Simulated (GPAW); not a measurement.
# Calculated records

### WSi2N4 monolayer: simulated STM images

The cell holds 7 atoms: 4 N, 2 Si and 1 W. Cell: a = 2.879 Å, b = 2.879 Å, c = 23.151 Å, α = 90.0°, β = 90.0°, γ = 120.0°. Vacuum lies along c.

```xyz
7
Lattice="2.8793 0.0000 0.0000 -1.4397 2.4936 0.0000 0.0000 0.0000 23.1512" Properties=species:S:1:pos:R:3
N     0.0000    0.0000    8.0000
Si    0.0000    1.6624    8.5391
N     0.0000    1.6624   10.3020
W     0.0000    0.0000   11.5756
N     0.0000    1.6624   12.8492
Si    0.0000    1.6624   14.6121
N     0.0000    0.0000   15.1512
```

```yaml
method: GPAW, PAW setups; slab in vacuum (and 1 further level or step)
program: GPAW 26.7.0
settings_of_one_run: mode pw, cutoff 500 eV, PBE, k mesh (12, 12), fermi-dirac smearing, smearing width 0.05 eV, nbands 200, dipole on, probe 5.8 Å, height 3.5 Å, vac 8 Å, STM (-1.5, 2) V
cost: 2 runs, 19 min in all on 1 thread of Arm Neoverse V2, shared host (the runs of this entry)
notes: The levels nearest the Fermi level on the mesh lie 2.45 eV apart, so the slab is gapped there: the smearing puts the Fermi level inside the gap, and from either face the ionisation energy is the work function plus 1.1 eV. Both are Kohn-Sham levels on the mesh, and semilocal gaps are too small, so the affinity tends to come out too large and the ionisation energy too small. The images are of Tersoff-Hamann type: an s-wave tip, no tip-sample forces, heights closer than in a microscope. The layer’s cell and atoms come from the relaxation; spin-orbit coupling and temperature are left out.
work_function_both_faces_fermi_level_placed_in_the_gap_by_the_smearing: 4.35 eV
ionisation_energy_from_the_upper_face_highest_filled_level_on_the_mesh: 5.45 eV
electron_affinity_from_the_upper_face_lowest_empty_kohn_sham_level_on_the_mesh: 3.00 eV
dipole_along_the_normal: 7.4e-5 e Å, near the numerical noise
corrugation_at_minus_1p5_v: 0.0936 Å as printed, 0.040 Å or less without short-wave noise
corrugation_at_2_v: 0.0775 Å
```

At -1.5 V GPAW's map carries short-wave noise, which can't be real at this height: without waves under 1.5 Å it spans 0.040 Å against 0.094 Å printed. The reading below uses the filtered value, which may still be too high. The corrugation at constant current is largest at 2 V, where the tip height varies by 0.078 Å over the cell. Negative sample bias images filled states, positive bias empty ones.

[Logs are printed without paths, hosts, clocks, repeated set-up lines and the standing remarks that a program may print on its own settings, such as how far it seeks lower states.]

[Hosts, paths, dates, database ids (printed as entryN), source tags and the programs' standing remarks are cut or masked in the printed files.]
